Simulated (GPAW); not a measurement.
# 1T-SnSeTe monolayer: dipole along the normal against field, fitted and tested on a withheld row

System: 1T-SnSeTe monolayer, 1 Te, 1 Sn and 1 Se in the cell. Cell as run: a = 3.975, b = 3.975, c = 19.411 Å, angles 90.0, 90.0, 120.0°, 3 atoms. From the study “1T-SnSeTe monolayer in an electric field”.

Method: GPAW, PAW setups; layer in a repeated cell with vacuum, relaxation of atoms and in-plane cell; induced dipole against applied field (GPAW 26.7.0). Settings shared by all rows: cutoff 400 eV. The relaxation of atoms and cell ran in a fully periodic cell without the dipole layer, so the atoms of this polar layer felt a small spurious field. The layer's cell and atoms come from the relaxation; spin-orbit coupling and temperature are left out.

Results; the value marked ? is withheld:

```csv
field (V/Å),dipole along the normal (e·Å)
-0.2,-0.1149
-0.1,-0.0713
-0.05,-0.0495
0,-0.0278
0.05,-0.0059
0.1,?
0.2,0.0595
0.3,0.1032
```

Q: Choose a law, fit it, and give the withheld dipole along the normal (field = 0.1 V/Å).

**Law.** In a weak field the induced dipole is proportional to the field, so the points should lie on a straight line whose intercept is the permanent dipole. In symbols, p = c0 + c1 F, with dipole along the normal in e·Å.

**Fit.** Least squares on 7 rows: the means are 0.0285714 for F and -0.0152429 for the value; the sums about the means are Sxx = 0.179286 and Sxy = 0.0781986. So c1 = Sxy/Sxx = 0.436167 and c0 = -0.0152429 − c1 × 0.0285714 = -0.027705.

```
field (V/Å)  computed       fit  computed − fit
       -0.2   -0.1149  -0.11494         0.00004
       -0.1   -0.0713  -0.07132         0.00002
      -0.05   -0.0495  -0.04951         0.00001
          0   -0.0278  -0.02771        -0.00009
       0.05   -0.0059  -0.00590         0.00000
        0.2    0.0595   0.05953        -0.00003
        0.3    0.1032   0.10315         0.00005
```

The slope, 0.436 e Å²/V, is the response of the cell; times 14.40 eV Å it is a polarisability volume α of 6.28 Å³. Over the cell's area of 13.69 Å², 4πα/A = 5.77 Å, which in a slab model is d (1 − 1/ε).

**Prediction.** At field = 0.1 V/Å the law predicts 0.01591 e·Å. The computed value is 0.0159 e·Å, within one unit of its last digit of the prediction. The row lies between fitted rows, so this is an interpolation. The miss is of the size of the rounding of the printed values.

Wall times in the study that this comes from, which may hold more runs than are used here (GPAW, whole script, PBE, SnTeSe, 3 atoms, k-mesh 9×9, cutoff 400 eV): 8 runs, 23 to 68 s each, on 1 thread of Arm Neoverse V2, shared host.

[Logs are printed without paths, hosts, clocks, repeated set-up lines and the standing remarks that a program may print on its own settings, such as how far it seeks lower states.]

[Hosts, paths, dates, database ids (printed as entryN), source tags and the programs' standing remarks are cut or masked in the printed files.]
